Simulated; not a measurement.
# Br on Ta(110): change of the work function

How does Br on the hollow site change the work function of Ta(110) as the layer fills?

Calculated with an electronic-structure code; plane-wave DFT, PBE, built-in PAW.

**1. The starting structure**

The cell holds 4 atoms: 4 Ta. Cell: a = 2.867 Å, b = 2.867 Å, c = 25.022 Å, α = 90.0°, β = 90.0°, γ = 70.5°. Vacuum lies along c.

**2. The clean slab**

The bare slab comes first, as the zero from which every change is counted. The two lowest layers are held at bulk places and the upper ones relax. The dipole correction removes the false field that a one-sided slab makes across the periodic vacuum, so each face gets a flat vacuum level of its own.

Contents of input.yaml:

```yaml
crystal:
  lattice:
    - [2.3405234457, -1.655, 0.0]
    - [2.3405234457, 1.655, 0.0]
    - [0.0, 0.0, 25.0215703372]
  atoms:
    - { symbol: Ta, position: [0.0, 0.0, 0.3596896549] }
    - { symbol: Ta, position: [0.5, 0.5, 0.453229885] }
    - { symbol: Ta, position: [0.0, 0.0, 0.546770115] }
    - { symbol: Ta, position: [0.5, 0.5, 0.6403103451] }
kpoints:
  mp_grid: { grid: [12, 12, 1] }
hamiltonian:
  xc: pbe
scf:
  occupations: { method: fermi_dirac, width: 0.1 }
  convergence: { dr2_threshold: 1.0e-08 }
efield:
  axis: 3
  dipole_correction: true
  ramp_position: 0.97
  ramp_width: 0.06
relax:
  f_tol: 0.02
  max_steps: 60
  constraints: [{ sites: [0, 1] }]
output:
  write_potential: true
  write_density: true
  volumetric_format: npy
```

The run is started by

```sh
$ dft run input.yaml --threads 4 --pin off --max-ram 16384MiB --backend cpu --events-out ev --progress --plain --runs-dir out
```

Numbers of over 12 decimals in the logs are rounded to 6 here.

Log:

```text
Engine: dft, aarch64-unknown-linux-gnu
Pseudopotentials: kind: paw
Pseudopotential: Ta, paw, valence charge 13, recommended cutoff 420 eV (normal), Ta.paw
Functional definition: PBE
  parameter kappa = 0.804
  parameter beta = 0.066725
  exchange = pbe_x(kappa = kappa, mu = beta*pi^2/3)
  correlation = pbe_c(beta = beta)
Crystal: 4 atoms, lattice volume = 193.845 Å³
Basis set: ecut = 420 eV, 3793 PW (Γ), exchange–correlation on 40×40×360 points (8 copies of the dense FFT grid, shifted against one another)
Bands: 32, of which v1, the nominal top of the filled ones, is band 26 counted from 1 (25 counted from 0)
Symmetry: 4 space group operations
k-points: 43 of 144
Non-local potential: Ta, projectors of the file, l = 0: 3, l = 1: 2, l = 2: 2, l = 3: 1
PAW form: soft (Blöchl's): semilocal exchange-correlation on the pseudo side does not see the compensation charge
PAW one-centre angular grid: Ta, 590 points (default); XC on 64 Gauss nodes
Initial density: superposition of atomic densities (neutral atoms: chi_scale 0, normalization atom), corrected by the library's trained network
Initial wavefunctions: pseudopotential atomic-orbital guess
Functional: x = pbe(κ = 0.804, μ = 0.219515), c = pbe(β = 0.066725)
SCF iter   1: F=—  HF=-39726.805781 eV  |F-HF|=—  |Δ(HF+E_count)|=         —  Δρ=5.76e-3  dr2=1.31e0  ethr=1.77e-3  p=0.000 e·Å  D=2.87e-15 V/Å  ΔV_dip=-0.00 eV  dr2_dipole=3.97e-7  V_vac-E_F(+/−)=4.99/4.99 eV  ⟨swp⟩=7.2  Hψ=6700  notcnv=0
efield: sawtooth ramp at fractional position 0.9700 (set: `efield.ramp_position`, or a place that a band, a saddle search or an elastic batch's reference lends), width 0.0600; the density the first Hamiltonian is built on has a dipole p = 0.000 e·Å; the dipole correction subtracts the counter field D = 2.87e-15 V/Å, which shifts the + side's vacuum level by -0.00 eV against the − side's; the planar-averaged density in the ramp window peaks in size at 1.7e-5 e/Å³
preconditioner: auto → LDOS  [metal: Δε(μ)=0.027 eV  Ē_g=3.845 eV  σ=0.100 eV  W_gap=0.07  n_scr=16 (ndim 8)  ℏωp=11.9 eV  f_vac=0.544  D(μ)=5.69/eV (n_scr^D=18)  β→1.0]
SCF iter   2: F=—  HF=-39726.762829 eV  |F-HF|=—  |Δ(HF+E_count)|=   4.30e-2  Δρ=1.63e-3  dr2=8.36e-3  ethr=1.77e-3  p=0.000 e·Å  D=1.67e-5 V/Å  ΔV_dip=-0.00 eV  dr2_dipole=3.15e-7  V_vac-E_F(+/−)=4.81/4.81 eV  ⟨swp⟩=1.4  Hψ=1741  notcnv=0
SCF iter   3: F=—  HF=-39726.763830 eV  |F-HF|=—  |Δ(HF+E_count)|=   1.00e-3  Δρ=5.10e-4  dr2=2.77e-3  ethr=1.61e-5  p=0.000 e·Å  D=3.06e-6 V/Å  ΔV_dip=-0.00 eV  dr2_dipole=3.35e-9  V_vac-E_F(+/−)=4.83/4.83 eV  ⟨swp⟩=2.9  Hψ=2823  notcnv=0
SCF iter   4: F=—  HF=-39726.763797 eV  |F-HF|=—  |Δ(HF+E_count)|=   3.32e-5  Δρ=1.73e-4  dr2=1.10e-4  ethr=5.34e-6  p=0.000 e·Å  D=2.16e-6 V/Å  ΔV_dip=-0.00 eV  dr2_dipole=4.75e-12  V_vac-E_F(+/−)=4.82/4.82 eV  ⟨swp⟩=2.3  Hψ=2226  notcnv=0
SCF iter   5: F=—  HF=-39726.763802 eV  |F-HF|=—  |Δ(HF+E_count)|=   5.00e-6  Δρ=5.33e-5  dr2=4.45e-6  ethr=2.12e-7  p=0.000 e·Å  D=1.34e-6 V/Å  ΔV_dip=-0.00 eV  dr2_dipole=4.23e-11  V_vac-E_F(+/−)=4.81/4.81 eV  ⟨swp⟩=2.5  Hψ=2216  notcnv=0
SCF iter   6: F=—  HF=-39726.763676 eV  |F-HF|=—  |Δ(HF+E_count)|=   1.25e-4  Δρ=2.05e-5  dr2=1.62e-6  ethr=8.57e-9  p=0.000 e·Å  D=6.97e-7 V/Å  ΔV_dip=-0.00 eV  dr2_dipole=2.92e-13  V_vac-E_F(+/−)=4.81/4.81 eV  ⟨swp⟩=2.7  Hψ=2519  notcnv=0
SCF iter   7: F=—  HF=-39726.763677 eV  |F-HF|=—  |Δ(HF+E_count)|=   4.16e-7  Δρ=5.04e-6  dr2=4.42e-8  ethr=3.12e-9  p=0.000 e·Å  D=3.02e-7 V/Å  ΔV_dip=-0.00 eV  dr2_dipole=1.73e-12  V_vac-E_F(+/−)=4.81/4.81 eV  ⟨swp⟩=2.7  Hψ=2586  notcnv=0
SCF iter   8: F=-39726.763677 eV  HF=-39726.763677 eV  |F-HF|=1.95e-8  |Δ(HF+E_count)|=   7.49e-8  Δρ=1.58e-6  dr2=3.85e-9  ethr=1.92e-11  p=0.000 e·Å  D=1.31e-7 V/Å  ΔV_dip=-0.00 eV  dr2_dipole=1.82e-13  V_vac-E_F(+/−)=4.81/4.81 eV  ⟨swp⟩=10.9  Hψ=10415  notcnv=0
SCF 1 converged in 8 iterations: F = -39726.763677 eV  dr2 = 3.85e-9
  greatest PAW one-centre occupation: 0.999 electrons in one spin orbital (limit 2), on the Ta atom at site 0 (counted from 0), in its partial waves of l = 0
relax step   1: F+E_penalty+E_count = -39726.76367691 eV  Δ(F+E_penalty+E_count) = +0.000e0 eV  max|allowed force component| = 4.148e-1 eV/Å  Δτ_max = 0.0000 Å  (8 SCF iters, accepted)
Initial density: handed on by an earlier stage of this run
Initial wavefunctions: those handed on with the density
iter 1 solved again at ethr=2.39e-3 eV; its pass at ethr=3.10e-3 eV (dr2=1.24e0 eV) is discarded
SCF iter   1: F=—  HF=-39726.839725 eV  |F-HF|=—  |Δ(HF+E_count)|=         —  Δρ=9.90e-3  dr2=1.15e0  ethr=2.39e-3  p=0.000 e·Å  D=1.07e-6 V/Å  ΔV_dip=-0.00 eV  dr2_dipole=5.18e-3  V_vac-E_F(+/−)=4.85/4.85 eV  ⟨swp⟩=1.1  Hψ=5524  notcnv=0
efield: sawtooth ramp at fractional position 0.9700 (set: `efield.ramp_position`, or a place that a band, a saddle search or an elastic batch's reference lends), width 0.0600; the density the first Hamiltonian is built on has a dipole p = 0.000 e·Å; the dipole correction subtracts the counter field D = 1.07e-6 V/Å, which shifts the + side's vacuum level by -0.00 eV against the − side's; the planar-averaged density in the ramp window peaks in size at 9.3e-6 e/Å³
preconditioner: auto → LDOS  [metal: Δε(μ)=0.002 eV  Ē_g=3.957 eV  σ=0.100 eV  W_gap=0.00  n_scr=16 (ndim 8)  ℏωp=11.9 eV  f_vac=0.555  D(μ)=5.52/eV (n_scr^D=18)  β→1.0]
SCF iter   2: F=—  HF=-39726.769057 eV  |F-HF|=—  |Δ(HF+E_count)|=   7.07e-2  Δρ=5.59e-3  dr2=2.66e-1  ethr=2.21e-3  p=0.012 e·Å  D=1.12e-2 V/Å  ΔV_dip=-0.28 eV  dr2_dipole=6.71e-3  V_vac-E_F(+/−)=4.53/4.81 eV  ⟨swp⟩=3.0  Hψ=2184  notcnv=0
SCF iter   3: F=—  HF=-39726.745759 eV  |F-HF|=—  |Δ(HF+E_count)|=   2.33e-2  Δρ=1.82e-3  dr2=2.99e-2  ethr=5.11e-4  p=0.006 e·Å  D=5.53e-3 V/Å  ΔV_dip=-0.14 eV  dr2_dipole=1.11e-3  V_vac-E_F(+/−)=4.69/4.83 eV  ⟨swp⟩=3.1  Hψ=2953  notcnv=0
SCF iter   4: F=—  HF=-39726.742032 eV  |F-HF|=—  |Δ(HF+E_count)|=   3.73e-3  Δρ=4.37e-4  dr2=8.85e-4  ethr=5.74e-5  p=0.006 e·Å  D=5.97e-3 V/Å  ΔV_dip=-0.15 eV  dr2_dipole=2.49e-5  V_vac-E_F(+/−)=4.67/4.82 eV  ⟨swp⟩=2.3  Hψ=2120  notcnv=0
SCF iter   5: F=—  HF=-39726.742227 eV  |F-HF|=—  |Δ(HF+E_count)|=   1.95e-4  Δρ=1.46e-4  dr2=1.02e-4  ethr=1.70e-6  p=0.006 e·Å  D=5.82e-3 V/Å  ΔV_dip=-0.15 eV  dr2_dipole=1.05e-5  V_vac-E_F(+/−)=4.68/4.82 eV  ⟨swp⟩=2.2  Hψ=2050  notcnv=0
SCF iter   6: F=—  HF=-39726.742256 eV  |F-HF|=—  |Δ(HF+E_count)|=   2.93e-5  Δρ=4.66e-5  dr2=2.46e-5  ethr=1.96e-7  p=0.006 e·Å  D=5.53e-3 V/Å  ΔV_dip=-0.14 eV  dr2_dipole=6.35e-6  V_vac-E_F(+/−)=4.68/4.82 eV  ⟨swp⟩=2.4  Hψ=2107  notcnv=0
SCF iter   7: F=—  HF=-39726.742246 eV  |F-HF|=—  |Δ(HF+E_count)|=   1.02e-5  Δρ=1.66e-5  dr2=2.34e-6  ethr=4.72e-8  p=0.006 e·Å  D=5.42e-3 V/Å  ΔV_dip=-0.14 eV  dr2_dipole=1.74e-8  V_vac-E_F(+/−)=4.69/4.82 eV  ⟨swp⟩=2.3  Hψ=1764  notcnv=0
SCF iter   8: F=—  HF=-39726.742124 eV  |F-HF|=—  |Δ(HF+E_count)|=   1.22e-4  Δρ=4.53e-6  dr2=6.34e-8  ethr=4.51e-9  p=0.006 e·Å  D=5.34e-3 V/Å  ΔV_dip=-0.13 eV  dr2_dipole=2.64e-9  V_vac-E_F(+/−)=4.69/4.82 eV  ⟨swp⟩=2.0  Hψ=1815  notcnv=0
SCF iter   9: F=—  HF=-39726.742124 eV  |F-HF|=—  |Δ(HF+E_count)|=   6.07e-8  Δρ=1.58e-6  dr2=1.93e-8  ethr=1.92e-11  p=0.006 e·Å  D=5.32e-3 V/Å  ΔV_dip=-0.13 eV  dr2_dipole=5.06e-9  V_vac-E_F(+/−)=4.69/4.82 eV  ⟨swp⟩=11.3  Hψ=10973  notcnv=0
SCF iter  10: F=-39726.742124 eV  HF=-39726.742124 eV  |F-HF|=1.79e-9  |Δ(HF+E_count)|=   1.34e-8  Δρ=5.81e-7  dr2=1.34e-9  ethr=1.92e-11  p=0.006 e·Å  D=5.31e-3 V/Å  ΔV_dip=-0.13 eV  dr2_dipole=4.40e-10  V_vac-E_F(+/−)=4.69/4.82 eV  ⟨swp⟩=10.0  Hψ=9405  notcnv=0
SCF 2 converged in 10 iterations: F = -39726.742124 eV  dr2 = 1.34e-9
  greatest PAW one-centre occupation: 1.000 electrons in one spin orbital (limit 2), on the Ta atom at site 3 (counted from 0), in its partial waves of l = 0
relax step   2: F+E_penalty+E_count = -39726.74212442 eV  Δ(F+E_penalty+E_count) = +2.155e-2 eV  max|allowed force component| = 7.793e-1 eV/Å  Δτ_max = 0.1926 Å  (10 SCF iters, rejected (line search))
iter 1 solved again at ethr=8.38e-4 eV; its pass at ethr=3.10e-3 eV (dr2=4.36e-1 eV) is discarded
SCF iter   1: F=—  HF=-39726.815846 eV  |F-HF|=—  |Δ(HF+E_count)|=         —  Δρ=5.63e-3  dr2=4.24e-1  ethr=8.38e-4  p=0.006 e·Å  D=5.31e-3 V/Å  ΔV_dip=-0.13 eV  dr2_dipole=4.73e-3  V_vac-E_F(+/−)=4.67/4.80 eV  ⟨swp⟩=1.2  Hψ=4821  notcnv=0
efield: sawtooth ramp at fractional position 0.9700 (set: `efield.ramp_position`, or a place that a band, a saddle search or an elastic batch's reference lends), width 0.0600; the density the first Hamiltonian is built on has a dipole p = 0.006 e·Å; the dipole correction subtracts the counter field D = 5.31e-3 V/Å, which shifts the + side's vacuum level by -0.13 eV against the − side's; the planar-averaged density in the ramp window peaks in size at 5.6e-6 e/Å³
preconditioner: auto → LDOS  [metal: Δε(μ)=0.011 eV  Ē_g=3.847 eV  σ=0.100 eV  W_gap=0.03  n_scr=16 (ndim 8)  ℏωp=11.9 eV  f_vac=0.548  D(μ)=5.97/eV (n_scr^D=30)  β→1.0]
SCF iter   2: F=—  HF=-39726.790129 eV  |F-HF|=—  |Δ(HF+E_count)|=   2.57e-2  Δρ=3.00e-3  dr2=5.27e-2  ethr=8.15e-4  p=-0.002 e·Å  D=-1.66e-3 V/Å  ΔV_dip=0.04 eV  dr2_dipole=2.68e-3  V_vac-E_F(+/−)=4.86/4.82 eV  ⟨swp⟩=2.7  Hψ=2118  notcnv=0
SCF iter   3: F=—  HF=-39726.784849 eV  |F-HF|=—  |Δ(HF+E_count)|=   5.28e-3  Δρ=1.14e-3  dr2=1.41e-2  ethr=1.01e-4  p=0.002 e·Å  D=2.13e-3 V/Å  ΔV_dip=-0.05 eV  dr2_dipole=1.26e-3  V_vac-E_F(+/−)=4.77/4.82 eV  ⟨swp⟩=2.8  Hψ=2591  notcnv=0
SCF iter   4: F=—  HF=-39726.783334 eV  |F-HF|=—  |Δ(HF+E_count)|=   1.52e-3  Δρ=3.41e-4  dr2=1.45e-3  ethr=2.72e-5  p=0.002 e·Å  D=1.77e-3 V/Å  ΔV_dip=-0.04 eV  dr2_dipole=2.49e-4  V_vac-E_F(+/−)=4.77/4.82 eV  ⟨swp⟩=2.0  Hψ=1772  notcnv=0
SCF iter   5: F=—  HF=-39726.783268 eV  |F-HF|=—  |Δ(HF+E_count)|=   6.56e-5  Δρ=1.01e-4  dr2=7.32e-5  ethr=2.78e-6  p=0.002 e·Å  D=1.73e-3 V/Å  ΔV_dip=-0.04 eV  dr2_dipole=4.36e-6  V_vac-E_F(+/−)=4.77/4.82 eV  ⟨swp⟩=2.1  Hψ=1774  notcnv=0
SCF iter   6: F=—  HF=-39726.783249 eV  |F-HF|=—  |Δ(HF+E_count)|=   1.90e-5  Δρ=2.91e-5  dr2=2.16e-6  ethr=1.41e-7  p=0.002 e·Å  D=1.85e-3 V/Å  ΔV_dip=-0.05 eV  dr2_dipole=9.87e-8  V_vac-E_F(+/−)=4.77/4.82 eV  ⟨swp⟩=2.8  Hψ=2503  notcnv=0
SCF iter   7: F=—  HF=-39726.783127 eV  |F-HF|=—  |Δ(HF+E_count)|=   1.22e-4  Δρ=1.01e-5  dr2=3.48e-7  ethr=4.15e-9  p=0.002 e·Å  D=1.92e-3 V/Å  ΔV_dip=-0.05 eV  dr2_dipole=1.11e-8  V_vac-E_F(+/−)=4.77/4.82 eV  ⟨swp⟩=2.3  Hψ=2301  notcnv=0
SCF iter   8: F=—  HF=-39726.783127 eV  |F-HF|=—  |Δ(HF+E_count)|=   2.34e-7  Δρ=2.98e-6  dr2=4.09e-8  ethr=6.70e-10  p=0.002 e·Å  D=1.98e-3 V/Å  ΔV_dip=-0.05 eV  dr2_dipole=1.09e-10  V_vac-E_F(+/−)=4.77/4.82 eV  ⟨swp⟩=2.3  Hψ=2073  notcnv=0
SCF iter   9: F=-39726.783127 eV  HF=-39726.783127 eV  |F-HF|=3.39e-9  |Δ(HF+E_count)|=   3.83e-8  Δρ=1.03e-6  dr2=5.51e-9  ethr=1.92e-11  p=0.002 e·Å  D=1.99e-3 V/Å  ΔV_dip=-0.05 eV  dr2_dipole=6.10e-10  V_vac-E_F(+/−)=4.77/4.82 eV  ⟨swp⟩=10.8  Hψ=10464  notcnv=0
SCF 3 converged in 9 iterations: F = -39726.783127 eV  dr2 = 5.51e-9
relax step   3: F+E_penalty+E_count = -39726.78312741 eV  Δ(F+E_penalty+E_count) = -1.945e-2 eV  max|allowed force component| = 1.779e-2 eV/Å  Δτ_max = 0.0888 Å  (9 SCF iters, accepted)
NSCF: frozen V_eff on 43 k-points
the band table was solved once a step of the walk had ended and its energy, with any forces and stress, was formed, with the checks that follow a solve (7258 applications of the Hamiltonian). They found nothing against the state; the energy, forces and stress were not computed again (output.eigenvalues in the input reference)
WARN: The output density's exchange-correlation potential varies sharply where the density is thin. Do not read a vacuum level from v_tot or v_xc, or from such a field of the output density. On a cell that repeats whose density bears no net charge and no dipole along the vacuum's axis use v_es (v_loc + v_h of the components); under efield.dipole_correction with no amplitude use v_es + v_field, which holds any externa [...]
SCF converged after 9 iterations
Free energy (F): -39726.783127 eV
Harris-Foulkes:  -39726.783127 eV  (|F-HF|=3.39e-9)
Internal energy: -39726.594280 eV  (E = F + TS)
E sigma→0 (E₀):  -39726.688704 eV
Entropy (-TS):   -0.188848 eV (-47.212 meV/atom)
Fermi energy:    4.106388 eV
Dipole field:    D = 0.002028 V/Å  (p = 0.002172 e·Å, saw-weighted, corrected)
Work function:   Φ+ = 4.7668 eV   Φ− = 4.8176 eV
Levels:          The Fermi level and band energies are counted from a zero that moves with the ramp; work functions are not
--- Per-component energies (eV) ---
  E_band       = -1175.816873
  E_kinetic    = 1457.922004
  E_local      = -55624.545187  (includes V_loc(G=0)·N_el)
  E_nonlocal   = 59.651063
  E_hartree    = 27096.646443
  E_xc         = -870.143284
  E_vxc        = -811.251716  (∫ρ·V_xc dr)
  E_paw        = -33585.914433  (= ΣΔE_a)
  E_vpaw       = -450.895849  (= ΣTr[D̂ρ^β])
  E_aug_tail   = 0.000571  (compensation charges beyond the density's cutoff)
  E_efield     = 0.000002  (sawtooth field / dipole correction)
  E_vefield    = 0.002282  (∫n·V_field dr)
  E_ewald      = 21739.788541
  E_smearing   = -0.188848  (= −TS)
  E_closure    = -0.000000  (closes the sum)
  Σ components = -39726.783127   (vs F -39726.783127, Δ=0.00e0)
--- Forces (eV/Å), atoms counted from 1 ---
  atom   1  Ta     0.00000000     0.00000000     0.43128867
  atom   2  Ta     0.00000000     0.00000000    -0.43322402
  atom   3  Ta     0.00000000     0.00000000    -0.01585177
  atom   4  Ta     0.00000000     0.00000000     0.01778526
  max |Σ_I F_I| component: 1.87e-6 eV/Å
--- Band table (eV; the first three rows and the last of 43) ---
  k-point 0: bands = [... 22 lower, 3.5859, 3.8018, 3.9092, 4.4738, 4.5203, 4.6621, 5.1191, 5.3470, ... 2 higher]
  k-point 1: bands = [... 22 lower, 3.5025, 3.7840, 3.9078, 4.2606, 4.4534, 4.7338, 5.0508, 5.2065, ... 2 higher]
  k-point 2: bands = [... 22 lower, 3.3305, 3.6231, 3.8165, 3.9022, 4.1304, 4.4107, 5.2264, 5.4658, ... 2 higher]
  k-point 42: bands = [... 22 lower, 2.9030, 3.3565, 4.2352, 5.6752, 5.9858, 6.4812, 6.5254, 6.5718, ... 2 higher]
--- Relaxed structure (3 steps of the walk, 2 accepted, 0 SCFs on fresh bases) ---
  F+E_penalty+E_count = -39726.78312741 eV   max|allowed force component| = 1.779e-2 eV/Å
  atoms:
    - { symbol: Ta, position: [0.0, 0.0, 0.3596896549] }
    - { symbol: Ta, position: [0.5, 0.5, 0.453230] }
    - { symbol: Ta, position: [0.0, 0.0, 0.546866] }
    - { symbol: Ta, position: [0.5, 0.5, 0.636762] }
```

Run time: 20 s. Hardware: 4 threads of Arm Neoverse V1, shared host; peak memory 0.57 GiB.

The steps of the relaxation:

```tsv
step	energy less that of the first step (eV)	largest force component (eV/Å)
1	0.0000	0.4148
2	0.0216	0.7793
3	-0.0194	0.0178
```

Relaxation step 2 was tried and not accepted.

The run keeps the 4 symmetry operations that it works with, so distortions that break them were not tested.

The atoms that moved most (Å):

```tsv
atom	dx	dy	dz	length
Ta4	0.000	0.000	-0.089	0.089
```

This step gave:

* energy at zero smearing: -39726.6887 eV
* work function, upper face: 4.767 eV
* work function, lower face: 4.818 eV
* dipole along the normal: 0.002172 e·Å
* step between the vacuum levels: -0.05074 eV

Running mean over 2.341 Å of the planar mean; the ramp of the sawtooth is left out. Table of electron's electrostatic potential energy less the Fermi level by z:

```tsv
z (Å)	electron's electrostatic potential energy less the Fermi level (eV)
3.5	4.82
4.0	4.82
4.5	4.81
5.0	4.80
5.5	4.76
6.0	4.62
6.5	4.21
7.0	2.96
7.5	-0.234
8.0	-5.19
8.5	-8.90
9.0	-10.1
9.5	-10.1
10.0	-10.0
10.5	-10.00
11.0	-9.98
11.5	-9.97
12.0	-9.96
12.5	-9.95
13.0	-9.96
13.5	-10.0
14.0	-10.3
14.5	-10.7
15.0	-10.9
15.5	-10.5
16.0	-10.1
16.5	-8.57
17.0	-4.55
17.5	0.305
18.0	3.18
18.5	4.25
19.0	4.60
19.5	4.72
20.0	4.75
20.5	4.76
21.0	4.77
21.5	4.77
```

The relaxation took 3 steps and lowered the energy by 0.019 eV; the largest force on the free atoms ends at 0.018 eV/Å.

The work function of the upper face is 4.77 eV.

(Continued in part 2 of 4.)

[Logs are printed without paths, hosts, clocks, repeated set-up lines and the standing remarks that a program may print on its own settings, such as how far it seeks lower states.]

[Hosts, paths, dates, database ids (printed as entryN), source tags and the programs' standing remarks are cut or masked in the printed files.]

[Maps of the electrostatic potential energy from the program leave out the sawtooth potential of an applied field or a dipole correction, so their vacuum need not be flat; planar profiles and work functions include it.]
